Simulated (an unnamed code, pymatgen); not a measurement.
## Powder pattern of AlGa₂

Space group I4/mmm (no. 139), a = 3.5716 Å, c = 8.1422 Å.

| site | atom | x | y | z |
| --- | --- | --- | --- | --- |
| 4e | Ga | 1/2 | 1/2 | 0.1664 |
| 2a | Al | 0 | 0 | 0 |

The structure is made up (other elements in a known structure type) and was relaxed with DFT (r2SCAN) in that symmetry; it need not be stable.

Predict the lines for Ag Kα (mean) X-rays, λ = 0.560885 Å, 1° to 40° (lines of intensity 1 or more), with no thermal factor.

```tsv
2θ (°)	d (Å)	I	hkl
7.900	4.0711	8.2	002
9.838	3.2707	20.6	101
12.751	2.5255	76.1	110
14.914	2.1609	100.0	103
15.017	2.1461	7.0	112
15.838	2.0356	1.6	004
18.070	1.7858	29.1	200
19.748	1.6354	3.2	202
20.385	1.5848	3.0	114
20.614	1.5674	5.7	211
21.820	1.4817	2.2	105
23.510	1.3766	52.4	213
23.853	1.3570	6.3	006
24.117	1.3424	1.8	204
25.664	1.2627	9.8	220
26.892	1.2061	1.2	222
27.136	1.1954	16.3	116
27.545	1.1780	1.1	301
28.475	1.1403	1.9	215
28.754	1.1294	13.3	310
29.811	1.0902	11.6	303
29.865	1.0883	1.6	312
30.087	1.0805	11.2	206
32.994	0.9876	1.2	314
33.141	0.9833	1.1	321
35.081	0.9305	12.3	323
35.320	0.9244	6.0	226
36.611	0.8929	2.6	400
37.299	0.8770	4.7	109
37.695	0.8681	9.1	316
38.919	0.8418	2.0	330
39.734	0.8252	7.2	413
```

The strongest lines are 103 at 14.91°, 110 at 12.75° and 213 at 23.51°. Calculated with pymatgen: kinematic powder X-ray diffraction, neutral independent atoms without anomalous dispersion, Lorentz-polarisation factor of an unpolarised beam without monochromator.

Intensity goes as |F|² × multiplicity × Lorentz-polarisation factor, with F = Σ f exp(−B s²) × Σ exp 2πi(hx + ky + lz) over the elements, s = sin θ/λ (f in electrons):

| hkl | s (Å⁻¹) | Ga: f·T × phase sum | Al: f·T × phase sum | abs F | m | LP | I |
| --- | --- | --- | --- | --- | --- | --- | --- |
| 103 | 0.231 | 23.81 × (4.00) | 8.69 × (2.00) | 112.6 | 8 | 115.8 | 100.0 |
| 213 | 0.363 | 19.44 × (4.00) | 7.21 × (2.00) | 92.2 | 16 | 45.3 | 52.4 |
| 105 | 0.337 | 20.23 × (-1.97) | 7.47 × (2.00) | 25.0 | 8 | 52.9 | 2.3 |

For 103, |F| is 100 % of what all atoms in phase would give; for 105 it is 26 %.

Give the powder pattern for neutrons of λ = 1.5402 Å, 2θ from 0° to 130° (the 25 strongest lines; isotropic B of 1.46 Å² (Ga) and 1.52 Å² (Al)).

| 2θ (°) | d (Å) | I | hkl |
| --- | --- | --- | --- |
| 21.808 | 4.0711 | 4.2 | 002 |
| 27.237 | 3.2707 | 11.1 | 101 |
| 35.508 | 2.5255 | 69.9 | 110 |
| 41.755 | 2.1609 | 100.0 | 103 |
| 42.058 | 2.1461 | 4.4 | 112 |
| 51.093 | 1.7858 | 32.9 | 200 |
| 56.186 | 1.6354 | 2.4 | 202 |
| 58.145 | 1.5848 | 2.4 | 114 |
| 58.856 | 1.5674 | 4.5 | 211 |
| 62.630 | 1.4817 | 1.9 | 105 |
| 68.034 | 1.3766 | 72.6 | 213 |
| 69.150 | 1.3570 | 8.8 | 006 |
| 75.160 | 1.2627 | 14.9 | 220 |
| 80.215 | 1.1954 | 26.2 | 116 |
| 84.963 | 1.1403 | 2.1 | 215 |
| 85.977 | 1.1294 | 22.9 | 310 |
| 89.878 | 1.0902 | 21.2 | 303 |
| 90.080 | 1.0883 | 1.9 | 312 |
| 90.918 | 1.0805 | 20.8 | 206 |
| 102.480 | 0.9876 | 1.7 | 314 |
| 111.704 | 0.9305 | 30.9 | 323 |
| 112.827 | 0.9244 | 15.3 | 226 |
| 119.192 | 0.8929 | 7.3 | 400 |
| 122.831 | 0.8770 | 14.5 | 109 |
| 125.024 | 0.8681 | 28.8 | 316 |

The strongest lines are 103 at 41.76°, 213 at 68.03° and 110 at 35.51°. These are simulated lines (pymatgen; kinematic powder neutron diffraction, constant wavelength, bound coherent scattering lengths of natural elements, Lorentz factor 1/(sin² θ cos θ), nuclear scattering alone).

Scattering powers: Ga Z = 31, b = 7.288 fm and Al Z = 13, b = 3.449 fm.

Run times and hardware (AlGa2), all on 4 threads of AMD EPYC 9R14 (Zen 4), shared host:

| program | run | level | atoms | k-mesh | cutoff | wall time |
| --- | --- | --- | --- | --- | --- | --- |
| pymatgen | X-ray powder pattern | – | – | – | – | 1.1 s |
| pymatgen | neutron powder pattern | – | – | – | – | 1.1 s |
| unnamed code | cell relaxation | r2SCAN | 3 | 12×12×12 | 500 eV | 32 s |

[Logs are printed without paths, hosts, clocks, repeated set-up lines and the standing remarks that a program may print on its own settings, such as how far it seeks lower states.]

[A formula made up here can match a known compound.]
